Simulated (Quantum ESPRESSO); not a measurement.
# Complex bands of SrCl2 (fluorite type) under compression and tension, part 3 of 4

How does squeezing or stretching SrCl2 (fluorite type) change its quality as a tunnel barrier?

Quantum ESPRESSO 7.5; plane-wave DFT, PBE, GBRV ultrasoft pseudopotentials.

So far: Set-up; Self-consistent run, a = 6.6 Å; Complex band structure, a = 6.6 Å.

The structure was built from a prototype and need not be the compound's stable phase.

**4. SCF with pw.x, a = 6.81 Å**

Contents of a1.scf.in:

```
&control
  prefix = 'a1.scf'
  outdir = './out'
  pseudo_dir = './pseudo'
  calculation = 'scf'
  tprnfor = .true.
/
&system
  ibrav = 0
  nat = 6
  ntyp = 2
  ecutwfc = 40
  ecutrho = 200
  occupations = 'fixed'
  nbnd = 28
/
&electrons
  conv_thr = 1e-09
  mixing_beta = 0.6
  electron_maxstep = 120
/
ATOMIC_SPECIES
  Sr  87.6200  sr_pbe_v1.uspp.F.UPF
  Cl  35.4500  cl_pbe_v1.4.uspp.F.UPF
CELL_PARAMETERS angstrom
  4.81539717988039 0.00000000000000 0.00000000000000
  0.00000000000000 4.81539717988039 0.00000000000000
  0.00000000000000 0.00000000000000 6.81000000000000
ATOMIC_POSITIONS crystal
  Sr  0.000000000000 0.000000000000 0.000000000000
  Cl  0.500000000000 0.000000000000 0.250000000000
  Cl  0.000000000000 0.500000000000 0.250000000000
  Sr  0.500000000000 0.500000000000 0.500000000000
  Cl  0.500000000000 0.000000000000 0.750000000000
  Cl  0.000000000000 0.500000000000 0.750000000000
K_POINTS automatic
  6 6 4 0 0 0
```

Run with:

```console
$ OMP_NUM_THREADS=1 mpirun -n 4 pw.x -nk 4 -in a1.scf.in > a1.scf.out
```

Log:

```text
[banner, memory and clock lines left out]
Program PWSCF v.7.5 starts
[...]
Message from routine setup:
[...]
number of electrons       =        48.00
     number of Kohn-Sham states=           28
     kinetic-energy cutoff     =      40.0000  Ry
     charge density cutoff     =     200.0000  Ry
[...]
number of k points=    30
[...]
Dense  grid:    50897 G-vectors     FFT dimensions: (  45,  45,  60)
[...]
negative rho (up, down):  1.861E-01 0.000E+00
     Starting wfcs are   42 randomized atomic wfcs
[...]
negative rho (up, down):  1.898E-01 0.000E+00
[...]
estimated scf accuracy    <       0.26356510 Ry
[...]
negative rho (up, down):  1.896E-01 0.000E+00
[...]
estimated scf accuracy    <       0.02084327 Ry
[...]
negative rho (up, down):  1.899E-01 0.000E+00
[...]
estimated scf accuracy    <       0.00233012 Ry
[...]
negative rho (up, down):  1.899E-01 0.000E+00
[...]
estimated scf accuracy    <       0.00024794 Ry
[...]
negative rho (up, down):  1.897E-01 0.000E+00
[...]
estimated scf accuracy    <       0.00000208 Ry
[...]
negative rho (up, down):  1.897E-01 0.000E+00
[...]
estimated scf accuracy    <       0.00000477 Ry
[...]
negative rho (up, down):  1.897E-01 0.000E+00
[...]
estimated scf accuracy    <       0.00000003 Ry
[...]
negative rho (up, down):  1.897E-01 0.000E+00
[...]
estimated scf accuracy    <          5.7E-09 Ry
[...]
negative rho (up, down):  1.897E-01 0.000E+00
[...]
estimated scf accuracy    <          4.1E-09 Ry
[...]
negative rho (up, down):  1.897E-01 0.000E+00
[...]
highest occupied, lowest unoccupied level (ev):     3.8835    9.3528
!    total energy              =    -274.54553082 Ry
     estimated scf accuracy    <          2.2E-10 Ry
[...]
one-electron contribution =     -51.73251262 Ry
     hartree contribution      =      44.51206509 Ry
     xc contribution           =     -74.74831372 Ry
     ewald contribution        =    -192.57676956 Ry
     convergence has been achieved in  10 iterations
     negative rho (up, down):  1.897E-01 0.000E+00
[...]
Total force =     0.000000     Total SCF correction =     0.000013
[...]
```

Run time: 17 s. Hardware: 4 MPI ranks of Intel Xeon 6975P-C (Granite Rapids), shared host; peak memory 0.53 GiB.

Read from the output:

- free energy: -3735.3822 eV
- valence top, on the run's zero: 3.883 eV
- conduction bottom, on the run's zero: 9.353 eV
- gap by band count: 5.469 eV

**5. Complex band structure, a = 6.81 Å**

Contents of a1.cbs.in:

```
&inputcond
  outdir = './out'
  prefixl = 'a1.scf'
  band_file = 'a1.cbs'
  ikind = 0
  ewind = 4.0
  epsproj = 1e-05
  nz1 = 7
  energy0 = 7.56
  denergy = -0.28
/
3
  0.00000000 0.00000000 1.00000000
  0.50000000 0.00000000 1.00000000
  0.50000000 0.50000000 1.00000000
32
```

Run with:

```console
$ OMP_NUM_THREADS=1 mpirun -n 4 pwcond.x -in a1.cbs.in > a1.cbs.out
```

Log:

```text
[banner, memory and clock lines left out]
Program PWCOND v.7.5 starts
[citation notice left out]

[...]
./out/a1.scf.save/

[...]
negative rho (up, down):  1.897E-01 0.000E+00
     Reading collected, re-writing distributed wavefunctions

===== INPUT FILE containing the left lead =====

     GEOMETRY:

     lattice parameter (alat)  =       9.0998  a.u.
     the volume                =    1065.6337 (a.u.)^3
     the cross section         =      82.8060 (a.u.)^2
     l of the unit cell        =       1.4142 (alat)
[...]
Right moving states:
   k1(2pi/a)   k2(2pi/a)   E-Ef (eV)
  -0.2977412  -0.0000000  -0.8400000
  -0.2977412  -0.0000000  -0.8400000
 Left moving states:
   k1(2pi/a)   k2(2pi/a)   E-Ef (eV)
   0.2977412   0.0000000  -0.8400000
   0.2977412   0.0000000  -0.8400000

---  E-Ef =   -1.1200000  k =    0.5000000   0.5000000
---  ie =         32  ik =          3
 Nchannels of the left tip =            2
 Right moving states:
   k1(2pi/a)   k2(2pi/a)   E-Ef (eV)
  -0.4141159  -0.0000000  -1.1200000
  -0.4141159  -0.0000000  -1.1200000
 Left moving states:
   k1(2pi/a)   k2(2pi/a)   E-Ef (eV)
   0.4141159   0.0000000  -1.1200000
   0.4141159   0.0000000  -1.1200000

[...]
```

Run time: 6.7 min. Hardware: 4 MPI ranks; peak memory 0.53 GiB.

This step gave:

```
peak of the smallest κ at the zone centre : 0.335 Å⁻¹
peak of the smallest κ at (1/2, 0)        : 0.429 Å⁻¹
peak of the smallest κ at (1/2, 1/2)      : 0.505 Å⁻¹
```

K across = (0, 0) in the cell's reciprocal vectors; values within 0.0025 1/Å of each other count once, columns are sorted by size at each energy, a dash where no further value was kept. Im kz of the slowest decaying states against energy, zero at the highest filled level of the SCF mesh:

| energy (eV) | decay 1 (Å⁻¹) | decay 2 (Å⁻¹) | decay 3 (Å⁻¹) |
| --- | --- | --- | --- |
| -1.12 | 0.454 | 0.677 | 1.06 |
| -0.84 | 0.417 | 0.613 | 1.04 |
| -0.28 | 0.086 | 0.309 | 0.998 |
| 0.00 | 0.02 | 0.171 | 0.516 |
| 0.56 | 0.227 | 0.252 | 0.651 |
| 0.84 | 0.268 | 0.277 | 0.687 |
| 1.40 | 0.311 | 0.323 | 0.735 |
| 1.68 | 0.321 | 0.341 | 0.75 |
| 2.24 | 0.333 | 0.367 | 0.768 |
| 2.52 | 0.335 | 0.375 | 0.752 |
| 3.08 | 0.331 | 0.384 | 0.687 |
| 3.36 | 0.325 | 0.386 | 0.65 |
| 3.92 | 0.305 | 0.382 | 0.567 |
| 4.20 | 0.29 | 0.377 | 0.519 |
| 4.76 | 0.245 | 0.361 | 0.399 |
| 5.04 | 0.212 | 0.315 | 0.35 |
| 5.60 | 0.054 | 0.305 | 0.319 |
| 5.88 | 0.191 | 0.247 | 0.298 |
| 6.44 | 0.149 | 0.241 | 0.605 |
| 6.72 | 0.191 | 0.2 | 0.571 |
| 7.28 | 0.223 | 0.483 | 1.25 |
| 7.56 | 0.224 | 0.423 | 1.23 |

**6. Self-consistent run, a = 7.021 Å**

a2.scf.in is the input of step 4 with these lines changed:

```diff
@@ -1,3 +1,3 @@
 &control
-  prefix = 'a1.scf'
+  prefix = 'a2.scf'
   outdir = './out'
@@ -25,5 +25,5 @@
 CELL_PARAMETERS angstrom
-  4.81539717988039 0.00000000000000 0.00000000000000
-  0.00000000000000 4.81539717988039 0.00000000000000
-  0.00000000000000 0.00000000000000 6.81000000000000
+  4.96459671071075 0.00000000000000 0.00000000000000
+  0.00000000000000 4.96459671071075 0.00000000000000
+  0.00000000000000 0.00000000000000 7.02100000000000
 ATOMIC_POSITIONS crystal
```

Run with:

```console
$ OMP_NUM_THREADS=1 mpirun -n 4 pw.x -nk 4 -in a2.scf.in > a2.scf.out
```

Log:

```text
[banner, memory and clock lines left out]
Program PWSCF v.7.5 starts
[...]
Message from routine setup:
[...]
number of electrons       =        48.00
     number of Kohn-Sham states=           28
     kinetic-energy cutoff     =      40.0000  Ry
     charge density cutoff     =     200.0000  Ry
[...]
number of k points=    30
[...]
Dense  grid:    55807 G-vectors     FFT dimensions: (  45,  45,  60)
[...]
negative rho (up, down):  1.866E-01 0.000E+00
     Starting wfcs are   42 randomized atomic wfcs
[...]
negative rho (up, down):  1.896E-01 0.000E+00
[...]
estimated scf accuracy    <       0.28889508 Ry
[...]
negative rho (up, down):  1.893E-01 0.000E+00
[...]
estimated scf accuracy    <       0.02578808 Ry
[...]
negative rho (up, down):  1.896E-01 0.000E+00
[...]
estimated scf accuracy    <       0.00256159 Ry
[...]
negative rho (up, down):  1.896E-01 0.000E+00
[...]
estimated scf accuracy    <       0.00023287 Ry
[...]
negative rho (up, down):  1.894E-01 0.000E+00
[...]
estimated scf accuracy    <       0.00000264 Ry
[...]
negative rho (up, down):  1.894E-01 0.000E+00
[...]
estimated scf accuracy    <       0.00000164 Ry
[...]
negative rho (up, down):  1.894E-01 0.000E+00
[...]
estimated scf accuracy    <       0.00000009 Ry
[...]
negative rho (up, down):  1.894E-01 0.000E+00
[...]
estimated scf accuracy    <       0.00000003 Ry
[...]
negative rho (up, down):  1.894E-01 0.000E+00
[...]
highest occupied, lowest unoccupied level (ev):     2.9807    8.2510
!    total energy              =    -274.56000690 Ry
     estimated scf accuracy    <          5.0E-10 Ry
[...]
one-electron contribution =     -60.38541817 Ry
     hartree contribution      =      47.17828020 Ry
     xc contribution           =     -74.56355106 Ry
     ewald contribution        =    -186.78931787 Ry
     convergence has been achieved in   9 iterations
     negative rho (up, down):  1.894E-01 0.000E+00
[...]
Total force =     0.000000     Total SCF correction =     0.000014
[...]
```

Wall time 15 s (4 MPI ranks); peak memory 0.54 GiB; 59 s of CPU time.

Read from the output:

| Property | Result |
| --- | --- |
| free energy | -3735.5792 eV |
| valence top, on the run's zero | 2.981 eV |
| conduction bottom, on the run's zero | 8.251 eV |
| gap by band count | 5.270 eV |

The run needed 9 iterations to bring the estimated error under 1e-09 Ry.

**7. Complex bands with pwcond.x, a = 7.021 Å**

a2.cbs.in is the input of step 5 with these lines changed:

```diff
@@ -2,4 +2,4 @@
   outdir = './out'
-  prefixl = 'a1.scf'
-  band_file = 'a1.cbs'
+  prefixl = 'a2.scf'
+  band_file = 'a2.cbs'
   ikind = 0
```

Run with:

```console
$ OMP_NUM_THREADS=1 mpirun -n 4 pwcond.x -in a2.cbs.in > a2.cbs.out
```

Log:

```text
[banner, memory and clock lines left out]
Program PWCOND v.7.5 starts
[citation notice left out]

[...]
./out/a2.scf.save/

[...]
negative rho (up, down):  1.894E-01 0.000E+00
     Reading collected, re-writing distributed wavefunctions

===== INPUT FILE containing the left lead =====

     GEOMETRY:

     lattice parameter (alat)  =       9.3817  a.u.
     the volume                =    1167.7867 (a.u.)^3
     the cross section         =      88.0168 (a.u.)^2
     l of the unit cell        =       1.4142 (alat)
[...]
Right moving states:
   k1(2pi/a)   k2(2pi/a)   E-Ef (eV)
  -0.3501490   0.0000000  -0.8400000
  -0.3501490   0.0000000  -0.8400000
 Left moving states:
   k1(2pi/a)   k2(2pi/a)   E-Ef (eV)
   0.3501490  -0.0000000  -0.8400000
   0.3501490  -0.0000000  -0.8400000

---  E-Ef =   -1.1200000  k =    0.5000000   0.5000000
---  ie =         32  ik =          3
 Nchannels of the left tip =            2
 Right moving states:
   k1(2pi/a)   k2(2pi/a)   E-Ef (eV)
  -0.4745849   0.0000000  -1.1200000
  -0.4745849   0.0000000  -1.1200000
 Left moving states:
   k1(2pi/a)   k2(2pi/a)   E-Ef (eV)
   0.4745849  -0.0000000  -1.1200000
   0.4745849  -0.0000000  -1.1200000

[...]
```

Elapsed: 6.9 min, on 4 MPI ranks; peak memory 0.58 GiB; 27 min of CPU time.

This step gave:

| Item | Value |
| --- | --- |
| peak of the smallest κ at the zone centre | 0.338 Å⁻¹ |
| energy of the peak at the zone centre | 2.24 eV |
| peak of the smallest κ at (1/2, 0) | 0.434 Å⁻¹ |
| peak of the smallest κ at (1/2, 1/2) | 0.508 Å⁻¹ |

K across = (0, 0) in the cell's reciprocal vectors; values within 0.0025 1/Å of each other count once, columns are sorted by size at each energy, a dash where no further value was kept. Table of Im kz of the slowest decaying states by energy, zero at the highest filled level of the SCF mesh:

| energy (eV) | decay 1 (Å⁻¹) | decay 2 (Å⁻¹) | decay 3 (Å⁻¹) |
| --- | --- | --- | --- |
| -1.12 | 0.491 | 0.691 | 1.08 |
| -0.84 | 0.474 | 0.637 | 1.06 |
| -0.28 | 0.069 | 0.267 | 1.02 |
| 0.00 | 0.021 | 0.17 | 0.536 |
| 0.56 | 0.238 | 0.257 | 0.681 |
| 0.84 | 0.28 | 0.283 | 0.719 |
| 1.40 | 0.317 | 0.336 | 0.766 |
| 1.68 | 0.327 | 0.354 | 0.782 |
| 2.24 | 0.338 | 0.38 | 0.8 |
| 2.52 | 0.338 | 0.388 | 0.772 |
| 3.08 | 0.331 | 0.395 | 0.706 |
| 3.36 | 0.322 | 0.396 | 0.669 |
| 3.92 | 0.295 | 0.39 | 0.587 |
| 4.20 | 0.273 | 0.384 | 0.539 |
| 4.76 | 0.206 | 0.364 | 0.421 |
| 5.04 | 0.145 | 0.341 | 0.351 |
| 5.60 | 0.313 | 0.321 | 0.418 |
| 5.88 | 0.225 | 0.283 | 0.288 |
| 6.44 | 0.153 | 0.216 | 0.612 |
| 6.72 | 0.158 | 0.208 | 0.573 |
| 7.28 | 0.237 | 0.468 | 1.20 |
| 7.56 | 0.234 | 0.39 | 1.18 |

K across = (1/2, 0) in the cell's reciprocal vectors; values within 0.0025 1/Å of each other count once, columns are sorted by size at each energy, a dash where no further value was kept. Table of Im kz of the slowest decaying states by energy, zero at the highest filled level of the SCF mesh:

| energy (eV) | decay 1 (Å⁻¹) | decay 2 (Å⁻¹) | decay 3 (Å⁻¹) |
| --- | --- | --- | --- |
| -1.12 | 0.077 | 1.44 | 1.46 |
| -0.84 | 0.303 | 0.313 | 1.42 |
| -0.56 | 0.44 | 0.46 | 1.41 |
| -0.28 | 0.519 | 0.543 | 1.38 |
| 0.00 | 0.186 | 0.573 | 0.6 |
| 0.28 | 0.256 | 0.612 | 0.641 |
| 0.56 | 0.303 | 0.64 | 0.672 |
| 0.84 | 0.337 | 0.661 | 0.695 |
| 1.12 | 0.363 | 0.677 | 0.713 |
| 1.40 | 0.384 | 0.687 | 0.726 |
| 1.68 | 0.4 | 0.693 | 0.735 |
| 1.96 | 0.412 | 0.696 | 0.74 |
| 2.24 | 0.422 | 0.695 | 0.743 |
| 2.52 | 0.428 | 0.691 | 0.743 |
| 2.80 | 0.432 | 0.684 | 0.74 |
| 3.08 | 0.434 | 0.674 | 0.735 |
| 3.36 | 0.434 | 0.66 | 0.727 |
| 3.64 | 0.432 | 0.644 | 0.717 |
| 3.92 | 0.427 | 0.624 | 0.704 |
| 4.20 | 0.421 | 0.6 | 0.689 |
| 4.48 | 0.411 | 0.573 | 0.67 |
| 4.76 | 0.399 | 0.542 | 0.648 |
| 5.04 | 0.383 | 0.507 | 0.622 |
| 5.32 | 0.36 | 0.468 | 0.59 |
| 5.60 | 0.325 | 0.428 | 0.552 |
| 5.88 | 0.265 | 0.389 | 0.504 |
| 6.16 | 0.15 | 0.352 | 0.439 |
| 6.44 | 0.313 | 0.34 | 0.673 |
| 6.72 | 0.037 | 0.263 | 0.584 |
| 7.00 | 0.169 | 0.219 | 0.24 |
| 7.28 | 0.295 | 0.338 | 0.69 |
| 7.56 | 0.06 | 0.283 | 0.374 |

K across = (1/2, 1/2) in the cell's reciprocal vectors; values within 0.0025 1/Å of each other count once, columns are sorted by size at each energy, a dash where no further value was kept. The Im kz of the slowest decaying states by energy, zero at the highest filled level of the SCF mesh:

| energy (eV) | decay 1 (Å⁻¹) | decay 2 (Å⁻¹) | decay 3 (Å⁻¹) |
| --- | --- | --- | --- |
| -1.12 | 0.42 | 0.751 | 1.46 |
| -0.84 | 0.47 | 0.626 | 1.44 |
| -0.56 | 0.425 | 0.506 | 1.42 |
| -0.28 | 0.099 | 0.136 | 0.533 |
| 0.00 | 0.032 | 0.249 | 0.553 |
| 0.28 | 0.314 | 0.453 | 0.567 |
| 0.56 | 0.36 | 0.575 | 1.32 |
| 0.84 | 0.394 | 0.583 | 0.647 |
| 1.40 | 0.444 | 0.585 | 0.73 |
| 1.68 | 0.461 | 0.582 | 0.755 |
| 1.96 | 0.476 | 0.577 | 0.773 |
| 2.24 | 0.487 | 0.568 | 0.785 |
| 2.52 | 0.496 | 0.557 | 0.793 |
| 2.80 | 0.503 | 0.543 | 0.798 |
| 3.08 | 0.508 | 0.526 | 0.799 |
| 3.36 | 0.506 | 0.511 | 0.797 |
| 3.64 | 0.483 | 0.513 | 0.794 |
| 3.92 | 0.455 | 0.514 | 0.787 |
| 4.20 | 0.422 | 0.513 | 0.779 |
| 4.48 | 0.383 | 0.511 | 0.768 |
| 4.76 | 0.335 | 0.508 | 0.756 |
| 5.04 | 0.273 | 0.504 | 0.741 |
| 5.60 | 0.494 | 0.704 | 0.789 |
| 5.88 | 0.488 | 0.681 | 0.736 |
| 6.16 | 0.482 | 0.655 | 0.675 |
| 6.44 | 0.093 | 0.475 | 0.602 |
| 6.72 | 0.099 | 0.468 | 0.504 |
| 7.00 | 0.037 | 0.461 | 0.546 |
| 7.28 | 0.454 | 0.491 | 0.554 |
| 7.56 | 0.412 | 0.446 | 0.47 |

**8. SCF with pw.x, a = 7.231 Å**

a3.scf.in is the input of step 6 with these lines changed:

```diff
@@ -1,3 +1,3 @@
 &control
-  prefix = 'a2.scf'
+  prefix = 'a3.scf'
   outdir = './out'
@@ -25,5 +25,5 @@
 CELL_PARAMETERS angstrom
-  4.96459671071075 0.00000000000000 0.00000000000000
-  0.00000000000000 4.96459671071075 0.00000000000000
-  0.00000000000000 0.00000000000000 7.02100000000000
+  5.11308913475992 0.00000000000000 0.00000000000000
+  0.00000000000000 5.11308913475992 0.00000000000000
+  0.00000000000000 0.00000000000000 7.23100000000000
 ATOMIC_POSITIONS crystal
```

Run with:

```console
$ OMP_NUM_THREADS=1 mpirun -n 4 pw.x -nk 4 -in a3.scf.in > a3.scf.out
```

Log:

```text
[banner, memory and clock lines left out]
Program PWSCF v.7.5 starts
[...]
Message from routine setup:
[...]
number of electrons       =        48.00
     number of Kohn-Sham states=           28
     kinetic-energy cutoff     =      40.0000  Ry
     charge density cutoff     =     200.0000  Ry
[...]
number of k points=    30
[...]
Dense  grid:    60933 G-vectors     FFT dimensions: (  45,  45,  64)
[...]
negative rho (up, down):  1.879E-01 0.000E+00
     Starting wfcs are   42 randomized atomic wfcs
[...]
negative rho (up, down):  1.908E-01 0.000E+00
[...]
estimated scf accuracy    <       0.31966455 Ry
[...]
negative rho (up, down):  1.905E-01 0.000E+00
[...]
estimated scf accuracy    <       0.03156490 Ry
[...]
negative rho (up, down):  1.910E-01 0.000E+00
[...]
estimated scf accuracy    <       0.00283550 Ry
[...]
negative rho (up, down):  1.910E-01 0.000E+00
[...]
estimated scf accuracy    <       0.00022462 Ry
[...]
negative rho (up, down):  1.908E-01 0.000E+00
[...]
estimated scf accuracy    <       0.00000547 Ry
[...]
negative rho (up, down):  1.908E-01 0.000E+00
[...]
estimated scf accuracy    <       0.00000035 Ry
[...]
negative rho (up, down):  1.908E-01 0.000E+00
[...]
estimated scf accuracy    <       0.00000002 Ry
[...]
negative rho (up, down):  1.908E-01 0.000E+00
[...]
highest occupied, lowest unoccupied level (ev):     2.1982    7.1338
!    total energy              =    -274.55199198 Ry
     estimated scf accuracy    <          9.5E-10 Ry
[...]
one-electron contribution =     -68.58104420 Ry
     hartree contribution      =      49.80216441 Ry
     xc contribution           =     -74.40845990 Ry
     ewald contribution        =    -181.36465229 Ry
     convergence has been achieved in   8 iterations
     negative rho (up, down):  1.908E-01 0.000E+00
[...]
Total force =     0.000001     Total SCF correction =     0.000022
[...]
```

Wall time 15 s (4 MPI ranks); peak memory 0.46 GiB.

Numbers from this step:

```
free energy                          : -3735.4701 eV
valence top, on the run's zero       : 2.198 eV
conduction bottom, on the run's zero : 7.134 eV
gap by band count                    : 4.936 eV
```

**9. Complex band structure, a = 7.231 Å**

a3.cbs.in is the input of step 7 with these lines changed:

```diff
@@ -2,4 +2,4 @@
   outdir = './out'
-  prefixl = 'a2.scf'
-  band_file = 'a2.cbs'
+  prefixl = 'a3.scf'
+  band_file = 'a3.cbs'
   ikind = 0
```

Run with:

```console
$ OMP_NUM_THREADS=1 mpirun -n 4 pwcond.x -in a3.cbs.in > a3.cbs.out
```

Log:

```text
[banner, memory and clock lines left out]
Program PWCOND v.7.5 starts
[citation notice left out]

[...]
./out/a3.scf.save/

[...]
negative rho (up, down):  1.908E-01 0.000E+00
     Reading collected, re-writing distributed wavefunctions

===== INPUT FILE containing the left lead =====

     GEOMETRY:

     lattice parameter (alat)  =       9.6623  a.u.
     the volume                =    1275.7386 (a.u.)^3
     the cross section         =      93.3608 (a.u.)^2
     l of the unit cell        =       1.4142 (alat)
[...]
Right moving states:
   k1(2pi/a)   k2(2pi/a)   E-Ef (eV)
  -0.4031909  -0.0000000  -0.8400000
  -0.4031909  -0.0000000  -0.8400000
 Left moving states:
   k1(2pi/a)   k2(2pi/a)   E-Ef (eV)
   0.4031910   0.0000000  -0.8400000
   0.4031910   0.0000000  -0.8400000

---  E-Ef =   -1.1200000  k =    0.5000000   0.5000000
---  ie =         32  ik =          3
 Nchannels of the left tip =            2
 Right moving states:
   k1(2pi/a)   k2(2pi/a)   E-Ef (eV)
   0.4588367  -0.0000000  -1.1200000
   0.4588367  -0.0000000  -1.1200000
 Left moving states:
   k1(2pi/a)   k2(2pi/a)   E-Ef (eV)
  -0.4588367   0.0000000  -1.1200000
  -0.4588367   0.0000000  -1.1200000

[...]
```

Elapsed: 7 min, on 4 MPI ranks; peak memory 0.62 GiB.

This step gave:

* peak of the smallest κ at the zone centre: 0.34 Å⁻¹
* peak of the smallest κ at (1/2, 0): 0.439 Å⁻¹
* peak of the smallest κ at (1/2, 1/2): 0.513 Å⁻¹

K across = (0, 0) in the cell's reciprocal vectors; values within 0.0025 1/Å of each other count once, columns are sorted by size at each energy, a dash where no further value was kept. The Im kz of the slowest decaying states by energy, zero at the highest filled level of the SCF mesh:

| energy (eV) | decay 1 (Å⁻¹) | decay 2 (Å⁻¹) | decay 3 (Å⁻¹) |
| --- | --- | --- | --- |
| -1.12 | 0.517 | 0.694 | 1.1 |
| -0.84 | 0.522 | 0.654 | 1.08 |
| -0.28 | 0.042 | 0.11 | 1.04 |
| 0.00 | 0.021 | 0.168 | 0.555 |
| 0.56 | 0.249 | 0.262 | 0.709 |
| 0.84 | 0.289 | 0.293 | 0.748 |
| 1.40 | 0.323 | 0.349 | 0.797 |
| 1.68 | 0.332 | 0.367 | 0.812 |
| 2.24 | 0.34 | 0.392 | 0.817 |
| 2.52 | 0.339 | 0.399 | 0.786 |
| 3.08 | 0.326 | 0.405 | 0.719 |
| 3.36 | 0.314 | 0.405 | 0.682 |
| 3.92 | 0.275 | 0.396 | 0.599 |
| 4.20 | 0.244 | 0.389 | 0.551 |
| 4.76 | 0.13 | 0.365 | 0.432 |
| 5.04 | 0.349 | 0.352 | 0.457 |
| 5.60 | 0.304 | 0.332 | 0.424 |
| 5.88 | 0.237 | 0.273 | 0.285 |
| 6.44 | 0.174 | 0.184 | 0.61 |
| 6.72 | 0.059 | 0.23 | 0.563 |
| 7.28 | 0.25 | 0.428 | 1.16 |
| 7.56 | 0.165 | 0.241 | 0.297 |

(Continued in part 4 of 4.)

[Logs are printed without paths, hosts, clocks, repeated set-up lines and the standing remarks that a program may print on its own settings, such as how far it seeks lower states.]

[Hosts, paths, dates, database ids (printed as entryN), source tags and the programs' standing remarks are cut or masked in the printed files.]

[Maps of the electrostatic potential energy from the unnamed code leave out the sawtooth potential of an applied field or a dipole correction, so their vacuum need not be flat; planar profiles and work functions include it.]
